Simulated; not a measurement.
**Rh(100) + 1 layer Pt(100) / 4.0 Å vacuum / Rh(100): current against voltage**

What do a few layers of another metal do to the tunnel current? Case: Rh(100) + 1 layer Pt(100) / 4.0 Å vacuum / Rh(100).

Program: an electronic-structure code. Level of theory: plane-wave DFT, PBE, PAW files; density and current solved under bias between two reservoirs (Landauer), atoms on ideal sites. Results are calculated unless marked as measured.

## Step 1: Starting point

The cell holds 27 atoms: 26 Rh and 1 Pt. Cell: a = 2.689 Å, b = 2.689 Å, c = 65.631 Å, α = 90.0°, β = 90.0°, γ = 90.0°. It derives from Rh and Pt. Regions: left lead, 14 atoms (13 Rh and 1 Pt); right lead, 13 atoms (13 Rh). Vacuum lies along c.

## Step 2: Current against voltage

The density is solved on a 7×7 mesh with one point along the slab's normal, since vacuum closes the cell; the transmission takes a finer 16×16 mesh, because tunnelling weighs small parts of the zone. The current is taken at 300 K, and the energy step of 0.036 eV resolves that Fermi function; the density is filled with the wider smearing of 0.1 eV, which the coarser mesh needs. The outer part of each lead acts as a reservoir. Both signs of the bias are run because the two electrodes differ.

input.yaml reads:

```yaml
crystal:
  lattice:
    - [2.6891977995, 0.0, 0.0]
    - [0.0, 2.6891977995, 0.0]
    - [0.0, 0.0, 65.630582501]
  atoms:
    - { symbol: Rh, position: [0.0, 0.0, 0.1066575937] }
    - { symbol: Rh, position: [0.5, 0.5, 0.135631129] }
    - { symbol: Rh, position: [0.0, 0.0, 0.1646046643] }
    - { symbol: Rh, position: [0.5, 0.5, 0.1935781996] }
    - { symbol: Rh, position: [0.0, 0.0, 0.2225517349] }
    - { symbol: Rh, position: [0.5, 0.5, 0.2515252702] }
    - { symbol: Rh, position: [0.0, 0.0, 0.2804988056] }
    - { symbol: Rh, position: [0.5, 0.5, 0.3094723409] }
    - { symbol: Rh, position: [0.0, 0.0, 0.3384458762] }
    - { symbol: Rh, position: [0.5, 0.5, 0.3674194115] }
    - { symbol: Rh, position: [0.0, 0.0, 0.3963929468] }
    - { symbol: Rh, position: [0.5, 0.5, 0.4253664822] }
    - { symbol: Rh, position: [0.0, 0.0, 0.4543400175] }
    - { symbol: Pt, position: [0.5, 0.5, 0.4847127862] }
    - { symbol: Rh, position: [0.5, 0.5, 0.5456599825] }
    - { symbol: Rh, position: [0.0, 0.0, 0.5746335178] }
    - { symbol: Rh, position: [0.5, 0.5, 0.6036070532] }
    - { symbol: Rh, position: [0.0, 0.0, 0.6325805885] }
    - { symbol: Rh, position: [0.5, 0.5, 0.6615541238] }
    - { symbol: Rh, position: [0.0, 0.0, 0.6905276591] }
    - { symbol: Rh, position: [0.5, 0.5, 0.7195011944] }
    - { symbol: Rh, position: [0.0, 0.0, 0.7484747298] }
    - { symbol: Rh, position: [0.5, 0.5, 0.7774482651] }
    - { symbol: Rh, position: [0.0, 0.0, 0.8064218004] }
    - { symbol: Rh, position: [0.5, 0.5, 0.8353953357] }
    - { symbol: Rh, position: [0.0, 0.0, 0.864368871] }
    - { symbol: Rh, position: [0.5, 0.5, 0.8933424063] }
kpoints:
  mp_grid: { grid: [7, 7, 1] }
hamiltonian:
  xc: pbe
scf:
  occupations: { method: fermi_dirac, width: 0.1 }
  max_iter: 80
output:
  current_voltage:
    leads: [[5, 7], [19, 21]]
    bias: [0.5, -0.5, 1.0, -1.0]
    kmesh: [16, 16]
    de: 0.036
    electrode_ends: [13, 14]
  write_potential: true
  write_density: true
  volumetric_format: npy
  elf: true
```

On the command line:

```
> dft run input.yaml --threads 4 --pin off --max-ram 15360MiB --backend cpu --events-out ev --progress --plain --runs-dir out
```

Numbers of over 12 decimals in the logs are rounded to 6 here.

Log:

```text
Engine: dft, aarch64-unknown-linux-gnu
Pseudopotentials: kind: paw
Pseudopotential: Rh, paw, valence charge 17, recommended cutoff 420 eV (normal), Rh.paw
Pseudopotential: Pt, paw, valence charge 18, recommended cutoff 420 eV (normal), Pt.paw
Functional definition: PBE
  parameter kappa = 0.804
  parameter beta = 0.066725
  exchange = pbe_x(kappa = kappa, mu = beta*pi^2/3)
  correlation = pbe_c(beta = beta)
Crystal: 27 atoms, lattice volume = 474.626 Å³
Basis set: ecut = 420 eV, 9399 PW (Γ)
Bands: 276, of which v1, the nominal top of the filled ones, is band 230 counted from 1 (229 counted from 0)
Symmetry: 8 space group operations
Space group: P4mm (ITA 99), of the structure as read, at distance tolerance 7.8e-5 Å
k-points: 10 of 49
Non-local potential: Rh, projectors of the file, l = 0: 3, l = 1: 2, l = 2: 2, l = 3: 1
Non-local potential: Pt, projectors of the file, l = 0: 3, l = 1: 2, l = 2: 2, l = 3: 1
PAW form: soft (Blöchl's): semilocal exchange-correlation on the pseudo side does not see the compensation charge
PAW one-centre angular grid: Rh, 590 points (default); XC on 64 Gauss nodes
PAW one-centre angular grid: Pt, 590 points (default); XC on 64 Gauss nodes
Initial density: superposition of atomic densities (neutral atoms: chi_scale 0, normalization atom), corrected by the library's trained network
Initial wavefunctions: pseudopotential atomic-orbital guess
Functional: x = pbe(κ = 0.804, μ = 0.219515), c = pbe(β = 0.066725)
SCF iter   1: F=—  HF=-178995.768209 eV  |F-HF|=—  |Δ(HF+E_count)|=         —  Δρ=2.41e-2  dr2=6.22e2  ethr=1.77e-3  ⟨swp⟩=6.3  Hψ=9431  notcnv=0  defer=73
preconditioner: auto → LDOS  [metal: Δε(μ)=0.010 eV  Ē_g=5.976 eV  σ=0.100 eV  W_gap=0.03  n_scr=172 (ndim 8)  ℏωp=26.6 eV  f_vac=0.188  D(μ)=35.77/eV (n_scr^D=452)  β→1.0]
SCF iter   2: F=—  HF=-178995.352295 eV  |F-HF|=—  |Δ(HF+E_count)|=   4.16e-1  Δρ=3.98e-3  dr2=1.94e0  ethr=1.77e-3  ⟨swp⟩=1.9  Hψ=3200  notcnv=0  defer=87
SCF iter   3: F=—  HF=-178995.358332 eV  |F-HF|=—  |Δ(HF+E_count)|=   6.04e-3  Δρ=2.72e-3  dr2=6.96e-2  ethr=4.22e-4  ⟨swp⟩=1.8  Hψ=3319  notcnv=0  defer=98
SCF iter   4: F=—  HF=-178995.351782 eV  |F-HF|=—  |Δ(HF+E_count)|=   6.55e-3  Δρ=1.20e-3  dr2=1.11e-2  ethr=1.51e-5  ⟨swp⟩=2.4  Hψ=4445  notcnv=0  defer=98
SCF iter   5: F=—  HF=-178995.349757 eV  |F-HF|=—  |Δ(HF+E_count)|=   2.02e-3  Δρ=1.73e-4  dr2=3.80e-4  ethr=2.41e-6  ⟨swp⟩=2.7  Hψ=4216  notcnv=0  defer=98
SCF iter   6: F=—  HF=-178995.349758 eV  |F-HF|=—  |Δ(HF+E_count)|=   1.45e-7  Δρ=4.93e-5  dr2=5.01e-5  ethr=8.26e-8  ⟨swp⟩=2.5  Hψ=4316  notcnv=0  defer=98
SCF iter   7: F=—  HF=-178995.350461 eV  |F-HF|=—  |Δ(HF+E_count)|=   7.04e-4  Δρ=1.98e-5  dr2=6.11e-6  ethr=1.09e-8  ⟨swp⟩=2.0  Hψ=4207  notcnv=0  defer=96
SCF iter   8: F=—  HF=-178995.350462 eV  |F-HF|=—  |Δ(HF+E_count)|=   1.08e-6  Δρ=6.44e-6  dr2=8.35e-7  ethr=1.33e-9  ⟨swp⟩=2.2  Hψ=3901  notcnv=0  defer=96
SCF iter   9: F=—  HF=-178995.350462 eV  |F-HF|=—  |Δ(HF+E_count)|=   2.27e-9  Δρ=2.39e-6  dr2=1.07e-7  ethr=1.82e-10  ⟨swp⟩=2.1  Hψ=3970  notcnv=0  defer=96
SCF iter  10: F=-178995.350462 eV  HF=-178995.350462 eV  |F-HF|=1.14e-8  |Δ(HF+E_count)|=   1.29e-8  Δρ=8.60e-7  dr2=1.61e-8  ethr=2.17e-11  ⟨swp⟩=11.3  Hψ=7740  notcnv=0
SCF 1 converged in 10 iterations: F = -178995.350462 eV  dr2 = 1.61e-8
  greatest PAW one-centre occupation: 1.000 electrons in one spin orbital (limit 2), on the Pt atom at site 13 (counted from 0), in its partial waves of l = 0
bias +0 V, iteration  1: dr2 3.90e-2 eV, mean Fermi level 16.5030 eV
bias +0 V, iteration  2: dr2 6.47e-3 eV, mean Fermi level 16.5051 eV
bias +0 V, iteration  3: dr2 4.44e-4 eV, mean Fermi level 16.5033 eV
bias +0 V, iteration  4: dr2 1.25e-5 eV, mean Fermi level 16.5050 eV
bias +0 V, iteration  5: dr2 3.12e-6 eV, mean Fermi level 16.5059 eV
bias +0 V, iteration  6: dr2 4.86e-7 eV, mean Fermi level 16.5060 eV
bias +0 V, iteration  7: dr2 5.15e-8 eV, mean Fermi level 16.5061 eV
bias +0.5 V, iteration  1: dr2 1.45e3 eV, mean Fermi level 16.4827 eV
bias +0.5 V, iteration  2: dr2 8.73e1 eV, mean Fermi level 16.5106 eV
bias +0.5 V, iteration  3: dr2 8.53e0 eV, mean Fermi level 16.5014 eV
bias +0.5 V, iteration  4: dr2 4.81e-1 eV, mean Fermi level 16.5035 eV
bias +0.5 V, iteration  5: dr2 6.99e-3 eV, mean Fermi level 16.5037 eV
bias +0.5 V, iteration  6: dr2 8.16e-4 eV, mean Fermi level 16.5037 eV
bias +0.5 V, iteration  7: dr2 1.91e-3 eV, mean Fermi level 16.5026 eV
bias +0.5 V, iteration  8: dr2 2.18e-5 eV, mean Fermi level 16.5033 eV
bias +0.5 V, iteration  9: dr2 4.40e-6 eV, mean Fermi level 16.5032 eV
bias +0.5 V, iteration 10: dr2 4.82e-7 eV, mean Fermi level 16.5032 eV
bias +0.5 V, iteration 11: dr2 2.49e-8 eV, mean Fermi level 16.5032 eV
bias -0.5 V, iteration  1: dr2 2.80e0 eV, mean Fermi level 16.5189 eV
bias -0.5 V, iteration  2: dr2 4.49e-1 eV, mean Fermi level 16.5196 eV
bias -0.5 V, iteration  3: dr2 9.98e-3 eV, mean Fermi level 16.5192 eV
bias -0.5 V, iteration  4: dr2 4.48e-4 eV, mean Fermi level 16.5193 eV
bias -0.5 V, iteration  5: dr2 5.73e-4 eV, mean Fermi level 16.5181 eV
bias -0.5 V, iteration  6: dr2 3.33e-5 eV, mean Fermi level 16.5185 eV
[...]
bias -1 V, iteration  5: dr2 2.88e-3 eV, mean Fermi level 16.5328 eV
bias -1 V, iteration  6: dr2 4.69e-3 eV, mean Fermi level 16.5307 eV
bias -1 V, iteration  7: dr2 7.24e-4 eV, mean Fermi level 16.5319 eV
bias -1 V, iteration  8: dr2 8.39e-5 eV, mean Fermi level 16.5322 eV
bias -1 V, iteration  9: dr2 1.00e-5 eV, mean Fermi level 16.5323 eV
bias -1 V, iteration 10: dr2 7.66e-6 eV, mean Fermi level 16.5322 eV
bias -1 V, iteration 11: dr2 4.12e-7 eV, mean Fermi level 16.5322 eV
bias -1 V, iteration 12: dr2 9.01e-8 eV, mean Fermi level 16.5322 eV
transmission: 207 of 2070 steps passed
transmission: 414 of 2070 steps passed
[...]
transmission: 2070 of 2070 steps passed
WARN: The output density's exchange-correlation potential varies sharply where the density is thin. Do not read a vacuum level from v_tot or v_xc, or from such a field of the output density. On a cell that repeats whose density bears no net charge and no dipole along the vacuum's axis use v_es (v_loc + v_h of the components); under efield.dipole_correction with no amplitude use v_es + v_field, which holds any externa [...]
SCF converged after 10 iterations
Free energy (F): -178995.350462 eV
Harris-Foulkes:  -178995.350462 eV  (|F-HF|=1.14e-8)
Internal energy: -178994.219409 eV  (E = F + TS)
E sigma→0 (E₀):  -178994.784936 eV
Entropy (-TS):   -1.131053 eV (-41.891 meV/atom)
Fermi energy:    16.501800 eV
--- Per-component energies (eV) ---
  E_band       = -5021.193202
  E_kinetic    = 15540.256324
  E_local      = -890920.104383  (includes V_loc(G=0)·N_el)
  E_nonlocal   = 9425.558196
  E_hartree    = 437906.850185
  E_xc         = -6027.037293
  E_vxc        = -7539.827020  (∫ρ·V_xc dr)
  E_paw        = -102716.027746  (= ΣΔE_a)
  E_vpaw       = -7340.818606  (= ΣTr[D̂ρ^β])
  E_aug_tail   = 0.022323  (compensation charges beyond the density's cutoff)
  E_ewald      = 357796.262985
  E_smearing   = -1.131053  (= −TS)
  E_closure    = 0.000000  (closes the sum)
  Σ components = -178995.350462   (vs F -178995.350462, Δ=0.00e0)
--- Band table (eV; the first three rows and the last of 10) ---
  k-point 0: bands = [... 226 lower, 16.1678, 16.1938, 16.1938, 16.2412, 16.2627, 16.2627, 16.3553, 16.3957, ... 42 higher]
  k-point 1: bands = [... 226 lower, 15.8061, 15.8468, 15.8585, 15.8660, 15.9429, 15.9473, 16.0927, 16.1159, ... 42 higher]
  k-point 2: bands = [... 226 lower, 15.9721, 16.0203, 16.0333, 16.0544, 16.0846, 16.1407, 16.1449, 16.1525, ... 42 higher]
  k-point 9: bands = [... 226 lower, 17.1682, 17.1683, 17.1713, 17.1716, 17.1761, 17.1767, 17.1848, 17.1947, ... 42 higher]
--- Current–voltage curve ---
  leads      : [5, 7] from 7.00 to 29.82 and [19, 21] from 35.81 to 58.63 Å, reservoirs outside 21.52 and 44.11
  electrodes : end at 31.81 and 35.81 Å
  density    : 289 bands, filled at a thermal energy of 1.000e-1 eV; current at 300 K
  bias (V)   current (A)   every other point   every other energy   edges, levels   drop (V)   electrons moved   misfit (meV)   iterations
        +0      0.0000e0            0.0000e0             0.0000e0        0.0000e0     +0.000            0.00e0           19.0   7
      +0.5     1.5141e-5           1.4061e-5            1.5143e-5       9.7915e-8     +0.421           6.86e-3           28.5   11
      -0.5    -1.3668e-5          -1.3511e-5           -1.3686e-5       1.0887e-7     -0.422          -6.76e-3           34.6   9
        +1     2.4534e-5           2.2690e-5            2.4494e-5       1.3430e-7     +0.865           1.36e-2           44.3   11
        -1    -2.3338e-5          -2.2570e-5           -2.3322e-5       3.8455e-7     -0.865          -1.44e-2           52.0   12
  At 0 V the conductance is 3.2109e-5 S, 4.4399e14 S/m².
```

Wall time 19 min (4 threads of Arm Neoverse V2, shared host); peak memory 3.6 GiB.

This step gave:

```
free energy                               : -178995.3505 eV
energy at zero smearing                   : -178994.7849 eV
Fermi energy                              : 16.50 eV
conductance at 0 V                        : 4.44e14 S/m²
conductance at 0 V per cell               : 0.4144 G₀
current at 0.5 V                          : 1.51e-5 A
voltage drop at 0.5 V                     : 0.4210 V
current at -0.5 V                         : -1.37e-5 A
voltage drop at -0.5 V                    : -0.4220 V
current at 1 V                            : 2.45e-5 A
voltage drop at 1 V                       : 0.8649 V
current at -1 V                           : -2.33e-5 A
voltage drop at -1 V                      : -0.8653 V
cell area                                 : 7.232 Å²
I/V at the lowest positive bias, per cell : 0.3908 G₀
```

Cell area 7.232 Å². Current through one cell, I against bias:

```csv
bias (V),"current through one cell, I (μA)"
-1.000,-23.3
-0.500,-13.7
0.000,0
0.500,15.1
1.000,24.5
```

Curves for up to five of the biases; the window between the two Fermi levels is ±V/2. Transmission per spin, zone mean against energy, zero at the mean Fermi level; read off at these points:

```csv
energy (eV),0 V,0.5 V,-0.5 V,1 V,-1 V
-0.792,-,-,-,0.331,0.231
-0.720,-,-,-,0.274,0.250
-0.648,-,-,-,0.286,0.250
-0.612,-,-,-,0.299,0.262
-0.540,-,0.364,0.324,0.364,0.280
-0.468,-,0.378,0.322,0.333,0.285
-0.396,-,0.371,0.353,0.330,0.339
-0.360,-,0.386,0.285,0.358,0.339
-0.288,0.415,0.396,0.335,0.388,0.312
-0.252,0.440,0.353,0.372,0.364,0.313
-0.216,0.433,0.376,0.36,0.374,0.312
-0.144,0.418,0.394,0.386,0.367,0.273
-0.108,0.419,0.421,0.373,0.348,0.281
-0.036,0.423,0.402,0.368,0.327,0.290
0.000,0.412,0.422,0.368,0.303,0.288
0.036,0.421,0.411,0.366,0.301,0.305
0.108,0.424,0.388,0.336,0.322,0.294
0.144,0.427,0.371,0.312,0.315,0.301
0.216,0.420,0.364,0.321,0.271,0.298
0.288,0.380,0.349,0.322,0.267,0.314
0.360,-,0.335,0.305,0.249,0.289
0.396,-,0.280,0.271,0.258,0.276
0.468,-,0.274,0.291,0.272,0.299
0.540,-,0.258,0.283,0.272,0.303
0.612,-,-,-,0.259,0.287
0.648,-,-,-,0.268,0.289
0.720,-,-,-,0.263,0.286
0.792,-,-,-,0.258,0.278
```

Open channels of the leads at 0 V, zone mean against energy, zero at the Fermi level:

```csv
energy (eV),channels left,channels right
-0.288,1.91,1.89
-0.252,1.92,1.92
-0.216,1.98,1.98
-0.180,2.08,2.05
-0.144,2.11,2.11
-0.108,2.23,2.23
-0.072,2.23,2.30
-0.036,2.30,2.30
0.000,2.33,2.33
0.036,2.27,2.27
0.072,2.25,2.23
0.108,2.27,2.28
0.144,2.28,2.28
0.180,2.14,2.20
0.216,2.36,2.36
0.252,2.42,2.42
0.288,2.42,2.42
```

Hartree potential energy less that at 0 V, planar mean against z:

```csv
z (Å),0.5 V (eV),-0.5 V (eV),1 V (eV),-1 V (eV)
0.0,-0.00169,0.0129,0.00177,0.0308
2.5,0.114,-0.102,0.233,-0.200
5.0,0.224,-0.211,0.453,-0.420
7.5,0.247,-0.237,0.497,-0.473
10.0,0.244,-0.234,0.494,-0.469
12.5,0.240,-0.230,0.486,-0.463
15.0,0.230,-0.222,0.470,-0.451
17.5,0.214,-0.209,0.440,-0.431
20.0,0.210,-0.207,0.430,-0.428
22.5,0.207,-0.209,0.425,-0.430
25.0,0.185,-0.198,0.381,-0.413
27.5,0.185,-0.200,0.388,-0.423
30.0,0.177,-0.203,0.348,-0.424
32.5,0.165,-0.189,0.321,-0.396
35.0,-0.188,0.154,-0.399,0.335
37.5,-0.207,0.173,-0.435,0.377
40.0,-0.207,0.193,-0.434,0.407
42.5,-0.212,0.207,-0.437,0.422
45.0,-0.220,0.224,-0.450,0.455
47.5,-0.225,0.237,-0.460,0.478
50.0,-0.230,0.242,-0.466,0.492
52.5,-0.242,0.253,-0.484,0.512
55.0,-0.250,0.260,-0.498,0.523
57.5,-0.252,0.261,-0.501,0.525
60.0,-0.245,0.256,-0.489,0.516
62.5,-0.146,0.157,-0.288,0.319
65.0,-0.0308,0.0419,-0.0566,0.0890
```

Valence density in the ca plane at fractional y = 0.500, with atoms of Rh and Pt within 0.2 Å of it. It is the smooth field of the valence electrons, not physical close to the nuclei.

Ten even steps from '0' (0 e/Å³) to '9' (14 e/Å³), each cell a mean:
```
00000000000000000000000000000000000000000000
00011000000001210000000012100000000111000000
00255200000014641000000245310000001463000000
00489400000026972000000378510000003796100000
00377300000015851000000267410000002685100000
00133100000002320000000123200000000232000000
00000000000000000000000000000000000000000000
00000000000000000000000000000000000000000000
```
Columns run along c (16.0 Å, from fractional 0.35 to 0.59 of the cell), rows up along a (2.7 Å). Atoms in or near the plane, at fractional coordinates: Rh at (0.37, 0.50), Rh at (0.43, 0.50), Pt at (0.48, 0.50), Rh at (0.55, 0.50).

Electrostatic potential energy in the ca plane at fractional y = 0.500, with atoms of Rh and Pt within 0.2 Å of it. With pseudopotentials it is smooth inside the atoms' cores, unlike the true potential.

Values in eV, 5 rows by 16 columns, each cell a mean:
```
 15   3  16  16  13   4  16  17  11   4  20  21  13   6  17  17
  3 -51   5  18  -9 -47  13  18 -15 -40  16  20 -14 -42  15  18
 -4 -67  -1  19 -20 -62  10  19 -26 -55  14  20 -27 -57  14  18
  8 -32  10  18   0 -28  15  18  -5 -24  18  20  -3 -24  16  17
 17  12  17  16  16  13  17  16  15  13  20  21  16  13  17  16
```
Columns run along c (16.0 Å, from fractional 0.35 to 0.59 of the cell; values clipped at the 3rd and 97th percentile), rows up along a (2.7 Å). Atoms in or near the plane, at fractional coordinates: Rh at (0.37, 0.50), Rh at (0.43, 0.50), Pt at (0.48, 0.50), Rh at (0.55, 0.50).

ELF in the ca plane at fractional y = 0.500, with atoms of Rh and Pt within 0.2 Å of it. It is the smooth field of the valence electrons, not physical close to the nuclei.

Ten even steps from '0' (0.06) to '9' (0.78), each cell a mean:
```
22222222222222222222222223332000012222222222
22355322222224642222223355432100013564222222
23699732212248985221123678753100026898422122
14899842111269997211124788863100137999521112
23799832112259996211123688853100137998521112
22477522222236763222123467642100014776322222
22233222222222332222222233332100012332222222
23222233222322222322222223332000122222222222
```
Columns run along c (16.0 Å, from fractional 0.35 to 0.59 of the cell), rows up along a (2.7 Å). Atoms in or near the plane, at fractional coordinates: Rh at (0.37, 0.50), Rh at (0.43, 0.50), Pt at (0.48, 0.50), Rh at (0.55, 0.50).

The biased cycles converged, and the potential of a lead differs from one period to the next by at most 52 meV, more than the few hundredths of an eV wanted.

By hand: at 1 V the transmission averages 0.317 per spin between −V/2 and V/2, so I ≈ G0 T V = 7.748×10⁻⁵ S × 0.317 × 1 V = 2.5e-5 A, against 2.5e-5 A from the program's sum.

## Step 3: Slope of the curve

This step: plane-wave DFT, PBE, PAW files; density and current solved under bias between two reservoirs (Landauer), differences of the sweep.

Table of dI/dV by differences by bias:

```csv
bias (V),dI/dV by differences (G0 a cell)
-0.750,0.250
-0.250,0.353
0.250,0.391
0.750,0.242
```

Rectification, by row:

```csv
|V| (V),I(+V) / |I(-V)|
0.5,1.108
1,1.051
```

## Step 4: What came out

```json
{"conductance at 0 V": "4.4e14 S/m²", "current density at -1 V": "-3.23e14 A/m²", "current density at -0.5 V": "-1.89e14 A/m²", "current density at 0.5 V": "2.09e14 A/m²", "current density at 1 V": "3.39e14 A/m²", "voltage drop at 1 V": "0.865 V"}
```

In words: The junction passes 3.4e14 A/m² at 1 V and has a conductance of 4.4e14 S/m² at 0 V. With 0.41 G0 per surface cell the junction passes 18 % of the leads' 2.3 channels, far from deep tunnelling. 86.5 % of the bias falls between the cuts in the two leads at 1 V, the rest at the reservoirs. From 0.5 to 1 V in size, I/V changes by a factor of 0.81 on the positive branch (sublinear) and 0.85 on the negative one (near linear). At ±1 V the two directions differ by 5.1 % (0.53 % on the half mesh), too little to show a rectification. The leads' potential fails to repeat by up to 52 meV, more than the few hundredths of an eV wanted. On every other k-point the current differs by up to 7.5 % (at 1 V), a sign, though no proof, that the mesh serves. Spin-orbit coupling is left out, which matters for Pt. Pt(100) is compressed by 3.0 % in plane to fit Rh(100).

[Logs are printed without paths, hosts, clocks, repeated set-up lines and the standing remarks that a program may print on its own settings, such as how far it seeks lower states.]

[Hosts, paths, dates, database ids (printed as entryN), source tags and the programs' standing remarks are cut or masked in the printed files.]
